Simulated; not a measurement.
# Calculated records

## Lattice dynamics of Mg3PbO (model cell, started as antiperovskite)

Symmetry: Pm-3m, No. 221, cubic system. Conventional cell: a = 4.326 Å, b = 4.326 Å, c = 4.326 Å, α = 90.00°, β = 90.00°, γ = 90.00°. Pb has 12 Mg at 3.06 Å nearest. Nearest to O lie 6 Mg at 2.16 Å. Nearest to Mg lie 2 O at 2.16 Å. Farther neighbours and most contacts between anions are not listed.

```yaml
method: DFT LDA, scalar-relativistic, plane waves, PAW; PAW set soft_1
program: unnamed code
settings_of_one_run: cutoff 420 eV, 8×8×8 k-mesh, 4×4×4 q-mesh, Methfessel-Paxton occupations, smearing width 0.2 eV, PAW set soft 1
cost: 2 runs, 7 min in all on 8 threads of Arm Neoverse V2, shared host (the runs of this entry)
notes: The structure was built from a prototype and need not be the compound’s stable phase. The program’s warnings: eigensolver not converged. With no gap, or one that is small against the smearing, the frequencies hang on the k mesh and the smearing, most of all near Kohn anomalies. Spin-orbit coupling is left out, which can matter for the heavy elements here. The PAW files were made for PBE and serve the other functionals too. A phonon run warned that its eigensolver left some bands unconverged in a pass. The starting cell was built on a prototype and not taken from a measurement, so the phase need not exist. These are harmonic frequencies at zero temperature: anharmonic shifts, linewidths and thermal expansion are left out.
space_group_within_0p01_a: Pm-3m
volume_per_atom: 16.2 Å³
electronic_character: no gap on this mesh
highest_optical_mode_at_the_zone_centre_no_lo_to_term: 307 cm⁻¹
lowest_optical_zone_centre_mode: 144 cm⁻¹
lowest_mode_on_the_q_mesh_acoustic_modes_at_gamma_apart: 50.1 cm⁻¹
highest_frequency_on_the_path_or_at_a_solved_wavevector: 397 cm⁻¹
zero_point_energy_per_atom: 37.9 meV
heat_capacity_at_300_k: 22.8 J/(mol atoms K)
vibrational_entropy_at_300_k: 29.8 J/(mol atoms K)
debye_temperature_second_moment: 414 K
imaginary_modes_on_the_4x4x4_q_mesh: none
```

The structure is a minimum as far as tested: no mode is imaginary at the 10 irreducible wavevectors of the 4×4×4 mesh, and the softest away from the acoustic zeros lies at 50 cm⁻¹. The optical modes at Γ span 144 to 307 cm⁻¹.

[Logs are printed without paths, hosts, clocks, repeated set-up lines and the standing remarks that a program may print on its own settings, such as how far it seeks lower states.]

[Hosts, paths, dates, database ids (printed as entryN), source tags and the programs' standing remarks are cut or masked in the printed files.]
